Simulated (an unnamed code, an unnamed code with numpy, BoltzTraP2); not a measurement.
## KAgH2 (invented, alpha-NaFeO2 type): Seebeck coefficient, 600 K against p-type doping, fitted and tested on a withheld row

System: KAgH2 (invented, alpha-NaFeO2 type), 1 K, 1 Ag and 2 H in the cell, space group R-3m. Cell as run: a = 6.016, b = 6.016, c = 6.016 Å, angles 31.4, 31.4, 31.4°, 4 atoms. From the study “Carriers in KAgH2 (invented, alpha-NaFeO2 type)”.

Method: DFT LDA, scalar-relativistic, plane waves, PAW (unnamed code). Settings shared by all rows: cutoff 420 eV. At 300 K and 1e18 cm⁻³ the electrons give a Lorenz number of 2.14e-8 V²/K², against 1.86e-8 for one parabolic band: non-parabolic or further bands raise it, and so does an edge that the interpolation resolves poorly, so the value is rough. Semilocal functionals usually give gaps that are too small, and light masses that are too light along with them. Spin–orbit coupling is left out, which can shift and split bands of the heavier elements. The structure was built on a prototype and is not known to exist; its stability against other structures was not tested.

Boltzmann transport in rigid bands with a constant relaxation time, without phonon drag. Mean of the diagonal.

The table, with one value held back:

| p-type doping (cm⁻³) | Seebeck coefficient, 600 K (μV/K) |
| --- | --- |
| 1.000e17 | 958.1 |
| 1.000e18 | 778.3 |
| 3.000e18 | ? |
| 1.000e19 | 580.1 |
| 3.000e19 | 485.6 |
| 1.000e20 | 382.2 |
| 3.000e20 | 288.7 |
| 1.000e21 | 187.9 |

Q: Choose a law, fit it, and give the withheld Seebeck coefficient, 600 K (p-type doping = 3.000e18 cm⁻³).

**Law.** For a non-degenerate semiconductor the Seebeck coefficient moves by (k/e) ln 10 = 198 μV/K for each decade of carriers, a straight line in log10 n. Only rows with |S| over 200 μV/K (a picked bound, near the onset of degeneracy) and past any maximum of |S| are used. In symbols, S = c0 + c1 log10 n, with Seebeck coefficient, 600 K in μV/K.

**Fit.** Least squares on 6 rows: the means are 18.9923 for log10 n and 578.833 for the value; the sums about the means are Sxx = 8.40871 and Sxy = -1627.63. So c1 = Sxy/Sxx = -193.565 and c0 = 578.833 − c1 × 18.9923 = 4255.09.

| p-type doping (cm⁻³) | log10 n | computed | fit | computed − fit |
| --- | --- | --- | --- | --- |
| 1.000e17 | 17 | 958.1 | 964.49 | -6.39 |
| 1.000e18 | 18 | 778.3 | 770.92 | 7.38 |
| 1.000e19 | 19 | 580.1 | 577.36 | 2.75 |
| 3.000e19 | 19.477 | 485.6 | 485.02 | 0.58 |
| 1.000e20 | 20 | 382.2 | 383.79 | -1.59 |
| 3.000e20 | 20.477 | 288.7 | 291.46 | -2.76 |

The slope is -194 μV/K a decade, 98 % of the non-degenerate 198.

**Prediction.** At p-type doping = 3.000e18 cm⁻³, log10 n = 18.477, so the law predicts 678.59 μV/K. The computed value is 683.8 μV/K, 5.21 above the prediction (0.8 % of it). The row lies between fitted rows, so this is an interpolation. The miss is about equal to the rms residual of the fit, 4.34.

Measured cost of this study's runs, whether or not they are used above (unnamed code, LDA, KAgH2, 4 atoms, cutoff 420 eV), all on 2 threads of Arm Neoverse N1, shared host:

| run | k-mesh | dense mesh | runs | wall time |
| --- | --- | --- | --- | --- |
| SCF | 6×6×6 | – | 1 | 2.1 s |
| cell relaxation | 6×6×6 | – | 1 | 13 s |
| cell relaxation | 12×12×12 | – | 2 | 29 to 30 s each |
| SCF, dense-mesh levels and bands, from a saved state | 12×12×12 | 18×18×18 | 1 | 25 s |
| SCF and states at listed k-points, from a saved state | 12×12×12 | – | 3 | 9.9 to 16 s each |

[Hosts, paths, dates, database ids (printed as entryN), source tags and the programs' standing remarks are cut or masked in the printed files.]
